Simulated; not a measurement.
**λ, α²F and ρ(T) of Zn2W in the AlB2 type**

Question: is the lattice of Zn2W in the AlB2 type stable, and if so, what are its coupling constant and resistivity?

Program: an electronic-structure code. Level of theory: DFT PBE, scalar-relativistic, plane waves, PAW; PAW set soft_1. Results are calculated unless marked as measured.

The structure was built from a prototype and need not be the compound's stable phase.

## (1) The starting structure

It takes space group P6/mmm (No. 191, hexagonal). Conventional cell: a = 3.699 Å, b = 3.699 Å, c = 3.884 Å, α = 90.00°, β = 90.00°, γ = 120.00°. Nearest to W lie 12 Zn at 2.89 Å. Nearest to Zn lie 3 Zn at 2.14 Å and 6 W at 2.89 Å. Farther neighbours are not listed.

Structure file:

```cif
data_structure
_symmetry_space_group_name_H-M 'P6/mmm'
_symmetry_Int_Tables_number 191
_cell_length_a 3.6992
_cell_length_b 3.6992
_cell_length_c 3.8841
_cell_angle_alpha 90.000
_cell_angle_beta 90.000
_cell_angle_gamma 120.000
_cell_volume 46.03
loop_
_atom_site_label
_atom_site_type_symbol
_atom_site_symmetry_multiplicity
_atom_site_Wyckoff_symbol
_atom_site_fract_x
_atom_site_fract_y
_atom_site_fract_z
_atom_site_occupancy
W1 W 1 a 0.00000 0.00000 0.00000 1
Zn1 Zn 2 d 0.33333 0.66667 0.50000 1
```

## (2) Relaxation

Lattice constant and positions set the bands and the force constants, so the cell is relaxed first.

File input.yaml:

```yaml
crystal:
  lattice:
    - [3.69917, 0.0, 0.0]
    - [-1.84959, 3.20358, 0.0]
    - [0.0, 0.0, 3.88413]
  atoms:
    - { symbol: W, position: [0.0, 0.0, 0.0] }
    - { symbol: Zn, position: [0.33333333, 0.66666667, 0.5] }
    - { symbol: Zn, position: [0.66666667, 0.33333333, 0.5] }
kpoints:
  mp_grid: { grid: [9, 9, 8] }
hamiltonian:
  xc: pbe
  pseudopotentials: { kind: paw, paw: { folder: soft_1 } }
scf:
  occupations: { method: gaussian, width: 0.1 }
output:
  forces: true
  stress: true
  eigenvalues: true
relax:
  adjacent_minimum: "off"
  f_tol: 0.005
  max_steps: 80
  cell: { stress_tol: 0.05 }
```

On the command line:

```bash
dft run input.yaml --threads 4 --pin off --max-ram 12288MiB --backend cpu --events-out ev --progress --plain --runs-dir out
```

Numbers of over 12 decimals in the logs are rounded to 6 here.

Log:

```text
Engine: dft, x86_64-unknown-linux-gnu
Pseudopotentials: kind: paw
Pseudopotential: W, paw, valence charge 14, recommended cutoff 420 eV (normal), soft_1/W.paw
Pseudopotential: Zn, paw, valence charge 12, recommended cutoff 420 eV (normal), soft_1/Zn.paw
Functional definition: PBE
  parameter kappa = 0.804
  parameter beta = 0.066725
  exchange = pbe_x(kappa = kappa, mu = beta*pi^2/3)
  correlation = pbe_c(beta = beta)
Crystal: 3 atoms, lattice volume = 46.029 Å³
Basis set: ecut = 420 eV, 889 PW (Γ), exchange–correlation on 50×50×54 points (8 copies of the dense FFT grid, shifted against one another)
Bands: 23, of which v1, the nominal top of the filled ones, is band 19 counted from 1 (18 counted from 0)
Symmetry: 24 space group operations
Space group: P6/mmm (ITA 191), of the structure as read, at distance tolerance 3.6e-5 Å
k-points: 60 of 648
Non-local potential: W, projectors of the file, l = 0: 3, l = 1: 2, l = 2: 2, l = 3: 1
Non-local potential: Zn, projectors of the file, l = 0: 2, l = 1: 2, l = 2: 3, l = 3: 1
PAW form: soft (Blöchl's): semilocal exchange-correlation on the pseudo side does not see the compensation charge
PAW one-centre angular grid: W, 590 points (default); XC on 64 Gauss nodes
PAW one-centre angular grid: Zn, 590 points (default); XC on 64 Gauss nodes
Initial density: superposition of atomic densities (chi_scale 0.1, normalization cell, long waves kept (reshape's long-wave potential 0.00 eV rms))
Initial wavefunctions: pseudopotential atomic-orbital guess
Functional: x = pbe(κ = 0.804, μ = 0.219515), c = pbe(β = 0.066725)
SCF iter   1: F=—  HF=-17022.398116 eV  |F-HF|=—  |Δ(HF+E_count)|=         —  Δρ=8.11e-2  dr2=6.00e0  ethr=3.10e-3  ⟨swp⟩=5.5  Hψ=6797  notcnv=0
preconditioner: auto → Kerker (q_TF=auto, 2.643 Å⁻¹)  [metal: Δε(μ)=0.040 eV  Ē_g=9.546 eV  σ=0.100 eV  W_gap=0.22  n_scr=20 (ndim 8)  ℏωp=30.0 eV  f_vac=0.000  D(μ)=0.54/eV (n_scr^D=0)]
SCF iter   2: F=—  HF=-17021.192854 eV  |F-HF|=—  |Δ(HF+E_count)|=    1.21e0  Δρ=3.30e-2  dr2=8.82e-1  ethr=3.10e-3  ⟨swp⟩=2.4  Hψ=2378  notcnv=0
SCF iter   3: F=—  HF=-17021.019869 eV  |F-HF|=—  |Δ(HF+E_count)|=   1.73e-1  Δρ=8.16e-3  dr2=1.34e-2  ethr=2.32e-3  ⟨swp⟩=2.7  Hψ=2812  notcnv=0
SCF iter   4: F=—  HF=-17021.022185 eV  |F-HF|=—  |Δ(HF+E_count)|=   2.32e-3  Δρ=7.31e-3  dr2=1.51e-2  ethr=3.53e-5  ⟨swp⟩=2.0  Hψ=2650  notcnv=0
SCF iter   5: F=—  HF=-17021.018346 eV  |F-HF|=—  |Δ(HF+E_count)|=   3.84e-3  Δρ=1.58e-3  dr2=1.65e-3  ethr=3.53e-5  ⟨swp⟩=2.0  Hψ=2352  notcnv=0
SCF iter   6: F=—  HF=-17021.018293 eV  |F-HF|=—  |Δ(HF+E_count)|=   5.31e-5  Δρ=7.49e-4  dr2=3.42e-4  ethr=4.34e-6  ⟨swp⟩=2.5  Hψ=2684  notcnv=0
SCF iter   7: F=—  HF=-17021.018232 eV  |F-HF|=—  |Δ(HF+E_count)|=   6.10e-5  Δρ=3.02e-4  dr2=3.87e-5  ethr=9.00e-7  ⟨swp⟩=2.0  Hψ=1958  notcnv=0
SCF iter   8: F=—  HF=-17021.018220 eV  |F-HF|=—  |Δ(HF+E_count)|=   1.25e-5  Δρ=4.93e-5  dr2=2.05e-6  ethr=1.02e-7  ⟨swp⟩=2.0  Hψ=2206  notcnv=0
SCF iter   9: F=—  HF=-17021.018219 eV  |F-HF|=—  |Δ(HF+E_count)|=   7.95e-7  Δρ=1.47e-5  dr2=1.82e-7  ethr=5.39e-9  ⟨swp⟩=2.0  Hψ=2160  notcnv=0
SCF iter  10: F=-17021.018219 eV  HF=-17021.018219 eV  |F-HF|=3.22e-9  |Δ(HF+E_count)|=   6.45e-8  Δρ=3.41e-6  dr2=5.80e-9  ethr=2.63e-10  ⟨swp⟩=5.3  Hψ=5384  notcnv=0
SCF 1 converged in 10 iterations: F = -17021.018219 eV  dr2 = 5.80e-9
  greatest PAW one-centre occupation: 0.999 electrons in one spin orbital (limit 2), on the W atom at site 0 (counted from 0), in its partial waves of l = 0
relax step   1: F+E_penalty+E_count = -17021.01821873 eV  Δ(F+E_penalty+E_count) = +0.000e0 eV  max|allowed force component| = 7.401e-17 eV/Å  Δτ_max = 0.0000 Å  P = +3.211 GPa  Ω = 46.029 Å³  (10 SCF iters, dr2 threshold 1.00e-7 eV, accepted)
Crystal: 3 atoms, lattice volume = 45.477 Å³
Initial density: handed on by an earlier stage of this run
Initial wavefunctions: those handed on with the density
iter 1 solved again at ethr=1.29e-5 eV; its pass at ethr=3.10e-3 eV (dr2=4.90e-3 eV) is discarded
SCF iter   1: F=—  HF=-17021.481437 eV  |F-HF|=—  |Δ(HF+E_count)|=         —  Δρ=3.56e-3  dr2=5.03e-3  ethr=1.29e-5  ⟨swp⟩=1.2  Hψ=8986  notcnv=0
preconditioner: auto → Kerker (q_TF=auto, 2.648 Å⁻¹)  [metal: Δε(μ)=0.057 eV  Ē_g=8.484 eV  σ=0.100 eV  W_gap=0.31  n_scr=20 (ndim 8)  ℏωp=30.2 eV  f_vac=0.000  D(μ)=0.83/eV (n_scr^D=2)]
SCF iter   2: F=—  HF=-17021.480909 eV  |F-HF|=—  |Δ(HF+E_count)|=   5.28e-4  Δρ=2.04e-3  dr2=1.86e-3  ethr=1.29e-5  ⟨swp⟩=2.1  Hψ=2252  notcnv=0
SCF iter   3: F=—  HF=-17021.480765 eV  |F-HF|=—  |Δ(HF+E_count)|=   1.43e-4  Δρ=1.42e-3  dr2=7.08e-4  ethr=4.90e-6  ⟨swp⟩=2.0  Hψ=2204  notcnv=0
SCF iter   4: F=—  HF=-17021.480482 eV  |F-HF|=—  |Δ(HF+E_count)|=   2.83e-4  Δρ=3.73e-4  dr2=5.03e-5  ethr=1.86e-6  ⟨swp⟩=2.0  Hψ=2250  notcnv=0
SCF iter   5: F=—  HF=-17021.480480 eV  |F-HF|=—  |Δ(HF+E_count)|=   2.49e-6  Δρ=9.48e-5  dr2=4.47e-6  ethr=1.32e-7  ⟨swp⟩=2.3  Hψ=2353  notcnv=0
SCF iter   6: F=-17021.480479 eV  HF=-17021.480479 eV  |F-HF|=1.29e-7  |Δ(HF+E_count)|=   1.01e-6  Δρ=2.11e-5  dr2=2.64e-7  ethr=7.89e-10  ⟨swp⟩=4.8  Hψ=7248  notcnv=0
SCF 2 converged in 6 iterations: F = -17021.480479 eV  dr2 = 2.64e-7
relax step   2: F+E_penalty+E_count = -17021.48047878 eV  Δ(F+E_penalty+E_count) = -4.623e-1 eV  max|allowed force component| = 1.110e-16 eV/Å  Δτ_max = 0.0000 Å  P = +2.103 GPa  Ω = 45.477 Å³  energy of the carried Pulay correction = +3.604e-4 eV  (6 SCF iters, dr2 threshold 3.00e-7 eV, accepted)
Crystal: 3 atoms, lattice volume = 45.000 Å³
Basis set: ecut = 420 eV, 887 PW (Γ), exchange–correlation on 50×50×54 points (8 copies of the dense FFT grid, shifted against one another)
iter 1 solved again at ethr=2.18e-5 eV; its pass at ethr=3.10e-3 eV (dr2=8.28e-3 eV) is discarded
SCF iter   1: F=—  HF=-17021.858682 eV  |F-HF|=—  |Δ(HF+E_count)|=         —  Δρ=4.28e-3  dr2=8.46e-3  ethr=2.18e-5  ⟨swp⟩=1.8  Hψ=9606  notcnv=0
preconditioner: auto → Kerker (q_TF=auto, 2.652 Å⁻¹)  [metal: Δε(μ)=0.017 eV  Ē_g=8.513 eV  σ=0.100 eV  W_gap=0.10  n_scr=20 (ndim 8)  ℏωp=30.3 eV  f_vac=0.000  D(μ)=1.21/eV (n_scr^D=8)]
SCF iter   2: F=—  HF=-17021.857602 eV  |F-HF|=—  |Δ(HF+E_count)|=   1.08e-3  Δρ=2.50e-3  dr2=3.11e-3  ethr=2.18e-5  ⟨swp⟩=1.1  Hψ=1388  notcnv=0
SCF iter   3: F=—  HF=-17021.857290 eV  |F-HF|=—  |Δ(HF+E_count)|=   3.12e-4  Δρ=1.68e-3  dr2=8.92e-4  ethr=8.17e-6  ⟨swp⟩=2.0  Hψ=2272  notcnv=0
SCF iter   4: F=—  HF=-17021.856841 eV  |F-HF|=—  |Δ(HF+E_count)|=   4.49e-4  Δρ=4.98e-4  dr2=9.50e-5  ethr=2.35e-6  ⟨swp⟩=2.1  Hψ=2313  notcnv=0
SCF iter   5: F=—  HF=-17021.856835 eV  |F-HF|=—  |Δ(HF+E_count)|=   6.15e-6  Δρ=2.29e-4  dr2=1.68e-5  ethr=2.50e-7  ⟨swp⟩=2.0  Hψ=2235  notcnv=0
SCF iter   6: F=—  HF=-17021.856830 eV  |F-HF|=—  |Δ(HF+E_count)|=   5.43e-6  Δρ=5.88e-5  dr2=7.85e-7  ethr=4.43e-8  ⟨swp⟩=2.0  Hψ=2239  notcnv=0
SCF iter   7: F=-17021.856830 eV  HF=-17021.856830 eV  |F-HF|=1.31e-7  |Δ(HF+E_count)|=   9.34e-8  Δρ=1.64e-5  dr2=1.02e-7  ethr=7.89e-10  ⟨swp⟩=6.6  Hψ=7216  notcnv=0
SCF 3 converged in 7 iterations: F = -17021.856830 eV  dr2 = 1.02e-7
relax step   3: F+E_penalty+E_count = -17021.85682957 eV  Δ(F+E_penalty+E_count) = -3.764e-1 eV  max|allowed force component| = 1.850e-16 eV/Å  Δτ_max = 0.0000 Å  P = +1.182 GPa  Ω = 45.000 Å³  energy of the carried Pulay correction = +6.800e-4 eV  (7 SCF iters, dr2 threshold 3.00e-7 eV, accepted)
[... from here on, the SCF cycles and remarks between the steps are left out ...]
relax step   4: F+E_penalty+E_count = -17022.14607144 eV  Δ(F+E_penalty+E_count) = -2.892e-1 eV  max|allowed force component| = 6.785e-17 eV/Å  Δτ_max = 0.0000 Å  P = +1.657 GPa  Ω = 44.283 Å³  energy of the carried Pulay correction = +1.146e-3 eV  (7 SCF iters, dr2 threshold 3.00e-7 eV, accepted)
relax step   5: F+E_penalty+E_count = -17022.43094736 eV  Δ(F+E_penalty+E_count) = -2.849e-1 eV  max|allowed force component| = 9.560e-17 eV/Å  Δτ_max = 0.0000 Å  P = +1.278 GPa  Ω = 43.936 Å³  energy of the carried Pulay correction = +1.397e-3 eV  (6 SCF iters, dr2 threshold 3.00e-7 eV, accepted)
relax step   6: F+E_penalty+E_count = -17022.69382862 eV  Δ(F+E_penalty+E_count) = -2.629e-1 eV  max|allowed force component| = 1.049e-16 eV/Å  Δτ_max = 0.0000 Å  P = +3.491 GPa  Ω = 43.062 Å³  energy of the carried Pulay correction = +1.968e-3 eV  (6 SCF iters, dr2 threshold 3.00e-7 eV, accepted)
relax step   7: F+E_penalty+E_count = -17022.86772991 eV  Δ(F+E_penalty+E_count) = -1.739e-1 eV  max|allowed force component| = 1.110e-16 eV/Å  Δτ_max = 0.0000 Å  P = +2.362 GPa  Ω = 43.194 Å³  energy of the carried Pulay correction = +1.935e-3 eV  (7 SCF iters, dr2 threshold 3.00e-7 eV, accepted)
relax step   8: F+E_penalty+E_count = -17022.86488461 eV  Δ(F+E_penalty+E_count) = +2.845e-3 eV  max|allowed force component| = 5.860e-17 eV/Å  Δτ_max = 0.0000 Å  P = -2.699 GPa  Ω = 44.440 Å³  energy of the carried Pulay correction = +1.180e-3 eV  (6 SCF iters, dr2 threshold 3.00e-7 eV, rejected (line search))
relax step   9: F+E_penalty+E_count = -17022.87175070 eV  Δ(F+E_penalty+E_count) = -4.021e-3 eV  max|allowed force component| = 1.789e-16 eV/Å  Δτ_max = 0.0000 Å  P = -0.115 GPa  Ω = 43.782 Å³  energy of the carried Pulay correction = +1.577e-3 eV  (8 SCF iters, accepted)
relax step  10: F+E_penalty+E_count = -17022.87182708 eV  Δ(F+E_penalty+E_count) = -7.638e-5 eV  max|allowed force component| = 8.943e-17 eV/Å  Δτ_max = 0.0000 Å  P = -0.001 GPa  Ω = 43.752 Å³  energy of the carried Pulay correction = +1.595e-3 eV  (6 SCF iters, dr2 threshold 1.34e-7 eV, accepted)
relax step  11: F+E_penalty+E_count = -17022.89552862 eV  Δ(F+E_penalty+E_count) = -2.370e-2 eV  max|allowed force component| = 1.110e-16 eV/Å  Δτ_max = 0.0000 Å  P = +0.975 GPa  Ω = 43.752 Å³  stress off target by 1.48e0 GPa  SCF on the basis re-selected at this cell (its energy is not comparable with the rows above)  (7 SCF iters)
relax step  12: F+E_penalty+E_count = -17022.89721845 eV  Δ(F+E_penalty+E_count) = -1.690e-3 eV  max|allowed force component| = 1.172e-16 eV/Å  Δτ_max = 0.0000 Å  P = +0.146 GPa  Ω = 43.999 Å³  energy of the carried Pulay correction = -2.067e-4 eV  (6 SCF iters, dr2 threshold 3.00e-7 eV, accepted)
relax step  13: F+E_penalty+E_count = -17022.89722585 eV  Δ(F+E_penalty+E_count) = -7.392e-6 eV  max|allowed force component| = 7.710e-17 eV/Å  Δτ_max = 0.0000 Å  P = +0.006 GPa  Ω = 44.042 Å³  energy of the carried Pulay correction = -2.421e-4 eV  (6 SCF iters, dr2 threshold 1.19e-7 eV, accepted)
iter 1 solved again at ethr=5.78e-8 eV; its pass at ethr=3.10e-3 eV (dr2=2.20e-5 eV) is discarded
SCF iter   1: F=—  HF=-17022.897367 eV  |F-HF|=—  |Δ(HF+E_count)|=         —  Δρ=2.79e-4  dr2=8.08e-7  ethr=5.78e-8  ⟨swp⟩=3.5  Hψ=10382  notcnv=0
preconditioner: auto → none  [metal: Δε(μ)=0.026 eV  Ē_g=8.686 eV  σ=0.100 eV  W_gap=0.15  n_scr=8 (ndim 8)  ℏωp=30.6 eV  f_vac=0.000  D(μ)=2.35/eV (n_scr^D=26)]
SCF iter   2: F=—  HF=-17022.897440 eV  |F-HF|=—  |Δ(HF+E_count)|=   7.25e-5  Δρ=1.41e-4  dr2=2.90e-7  ethr=2.13e-9  ⟨swp⟩=2.4  Hψ=2193  notcnv=0
SCF iter   3: F=—  HF=-17022.897461 eV  |F-HF|=—  |Δ(HF+E_count)|=   2.10e-5  Δρ=2.37e-5  dr2=1.14e-7  ethr=7.63e-10  ⟨swp⟩=2.0  Hψ=2059  notcnv=0
SCF iter   4: F=—  HF=-17022.897461 eV  |F-HF|=—  |Δ(HF+E_count)|=   4.67e-8  Δρ=2.50e-6  dr2=1.79e-10  ethr=3.00e-10  ⟨swp⟩=2.0  Hψ=2119  notcnv=0
iter 5 did not close the SCF: its close was put off for the readings that it lacked (scf_convergence_deferred on its scf_iter line)
SCF iter   5: F=-17022.897461 eV  HF=-17022.897461 eV  |F-HF|=2.55e-11  |Δ(HF+E_count)|=   6.25e-9  Δρ=2.18e-7  dr2=2.54e-11  ethr=1.00e-12  ⟨swp⟩=2.2  Hψ=2274  notcnv=0
SCF iter   6: F=-17022.897461 eV  HF=-17022.897461 eV  |F-HF|=0.00e0  |Δ(HF+E_count)|=  7.28e-12  Δρ=6.65e-8  dr2=1.35e-12  ethr=1.00e-12  ⟨swp⟩=5.2  Hψ=6711  notcnv=0
SCF 14 converged in 6 iterations: F = -17022.897461 eV  dr2 = 1.35e-12
relax step  14: F+E_penalty+E_count = -17022.89746084 eV  Δ(F+E_penalty+E_count) = -2.350e-4 eV  max|allowed force component| = 8.018e-17 eV/Å  Δτ_max = 0.0000 Å  P = +0.005 GPa  Ω = 44.042 Å³  stress off target by 8.24e-3 GPa  SCF on the basis re-selected at this cell (its energy is not comparable with the rows above)  (6 SCF iters)
basis re-selected at this cell: Δ(F+E_penalty+E_count) = -2.350e-4 eV, ΔP = -0.001 GPa vs the last step (what re-selecting the basis moved, of the pressure what is left beyond the Pulay correction that the steps carried, after the strain that the cell walked since its last selection, with what the two solves' SCF thresholds leave and, on support functions, any second-order correction that the steps lacked; it is no m [...]
SCF converged after 6 iterations
Free energy (F): -17022.897461 eV
Harris-Foulkes:  -17022.897461 eV  (|F-HF|=0.00e0)
Internal energy: -17022.885706 eV  (E = F + TS)
E sigma→0 (E₀):  -17022.891583 eV
Entropy (-TS):   -0.011755 eV (-3.918 meV/atom)
Fermi energy:    15.352342 eV
--- Per-component energies (eV) ---
  E_band       = 33.247760
  E_kinetic    = 717.690635
  E_local      = -3960.286107  (includes V_loc(G=0)·N_el)
  E_nonlocal   = 1606.034995
  E_hartree    = 1499.145888
  E_xc         = -425.432344
  E_vxc        = -334.718846  (∫ρ·V_xc dr)
  E_paw        = -12367.837701  (= ΣΔE_a)
  E_vpaw       = -993.764373  (= ΣTr[D̂ρ^β])
  E_aug_tail   = -0.000330  (compensation charges beyond the density's cutoff)
  E_ewald      = -4092.200742
  E_smearing   = -0.011755  (= −TS)
  E_closure    = -0.000000  (closes the sum)
  Σ components = -17022.897461   (vs F -17022.897461, Δ=0.00e0)
--- Forces (eV/Å), atoms counted from 1 ---
  atom   1  W     -0.00000000    -0.00000000     0.00000000
  atom   2  Zn     0.00000000     0.00000000    -0.00000000
  atom   3  Zn    -0.00000000    -0.00000000     0.00000000
  max |Σ_I F_I| component: 9.25e-18 eV/Å
--- Stress (GPa, compression-positive) ---
        0.008240       0.000000      -0.000000
        0.000000       0.008240       0.000000
       -0.000000       0.000000      -0.001124
  P = ⅓ Tr σ = 0.0051 GPa (0.051 kbar)
--- Band table (eV; the first three rows and the last of 60) ---
  k-point 0: bands = [... 15 lower, 12.4574, 12.4574, 12.5408, 17.2865, 17.9022, 17.9022, 18.9311, 18.9311]
  k-point 1: bands = [... 15 lower, 12.8183, 12.8183, 13.1343, 16.4691, 16.4691, 17.4905, 20.4790, 20.4790]
  k-point 2: bands = [... 15 lower, 13.7610, 13.7610, 14.3609, 14.9716, 14.9716, 18.1303, 19.2936, 21.5315]
  k-point 59: bands = [... 15 lower, 11.1630, 13.5921, 13.5921, 15.2502, 16.2472, 18.0643, 18.0643, 19.2515]
--- Relaxed structure (12 steps of the walk, 11 accepted, 2 SCFs on fresh bases) ---
  F+E_penalty+E_count = -17022.89746084 eV   max|allowed force component| = 8.018e-17 eV/Å   (the final SCF, on the basis selected at the relaxed cell)
  cell:  # Å, volume = 44.0418 Å³
    - [4.295360, 3.352002354174934e-6, 0.0]
    - [-2.147683, 3.719889, 0.0]
    - [0.0, 0.0, 2.756357]
  atoms:
    - { symbol: W, position: [0, 0, 0.0] }
    - { symbol: Zn, position: [0.333333, 0.666667, 0.5] }
    - { symbol: Zn, position: [0.666667, 0.333333, 0.5] }
```

It took 18 s on 4 threads of Intel Xeon Platinum 8259CL at 2.50GHz (Skylake/Cascade Lake), shared host; peak memory 0.47 GiB.

Step by step:

| step | energy less that of the first step (eV) | largest force component (eV/Å) | pressure (GPa) | volume (Å³) |
| --- | --- | --- | --- | --- |
| 1 | 0.0000 | 0.0000 | 3.21 | 46.03 |
| 2 | -0.4623 | 0.0000 | 2.10 | 45.48 |
| 3 | -0.8386 | 0.0000 | 1.18 | 45.00 |
| 4 | -1.1279 | 0.0000 | 1.66 | 44.28 |
| 5 | -1.4127 | 0.0000 | 1.28 | 43.94 |
| 6 | -1.6756 | 0.0000 | 3.49 | 43.06 |
| 7 | -1.8495 | 0.0000 | 2.36 | 43.19 |
| 8 | -1.8467 | 0.0000 | -2.70 | 44.44 |
| 9 | -1.8535 | 0.0000 | -0.12 | 43.78 |
| 10 | -1.8536 | 0.0000 | 0.00 | 43.75 |
| 11* | -1.8773 | 0.0000 | 0.98 | 43.75 |
| 12 | -1.8790 | 0.0000 | 0.15 | 44.00 |
| 13 | -1.8790 | 0.0000 | 0.01 | 44.04 |
| 14* | -1.8792 | 0.0000 | 0.01 | 44.04 |

Relaxation steps marked * repeat the geometry before them on a plane-wave basis chosen anew for their cell, so energy and pressure can jump there. Relaxation step 8 was tried and not accepted.

The run keeps the 24 symmetry operations that it works with, so distortions that break them were not tested.

| cell as run | before | after | change |
| --- | --- | --- | --- |
| a (Å) | 3.699 | 4.295 | +16.1 % |
| b (Å) | 3.699 | 4.295 | +16.1 % |
| c (Å) | 3.884 | 2.756 | -29.0 % |
| volume (Å³/atom) | 15.34 | 14.68 | -4.3 % |

Final coordinates:

```cif
data_structure
_symmetry_space_group_name_H-M 'P 1'
_symmetry_Int_Tables_number 1
_cell_length_a 4.2954
_cell_length_b 4.2954
_cell_length_c 2.7564
_cell_angle_alpha 90.000
_cell_angle_beta 90.000
_cell_angle_gamma 120.000
_cell_volume 44.04
loop_
_atom_site_label
_atom_site_type_symbol
_atom_site_fract_x
_atom_site_fract_y
_atom_site_fract_z
_atom_site_occupancy
W1 W 0.00000 0.00000 0.00000 1
Zn2 Zn 0.33333 0.66667 0.50000 1
Zn3 Zn 0.66667 0.33333 0.50000 1
```

Numbers from this step:

* pressure: 0.005119 GPa
* volume per atom: 14.68 Å³/atom
* metallic on mesh: yes
* gap on the k-mesh: 0 eV

The largest force is now zero by symmetry and the largest stress component 0.0082 GPa.

(Continued in part 2 of 4.)

[Logs are printed without paths, hosts, clocks, repeated set-up lines and the standing remarks that a program may print on its own settings, such as how far it seeks lower states.]

[Hosts, paths, dates, database ids (printed as entryN), source tags and the programs' standing remarks are cut or masked in the printed files.]
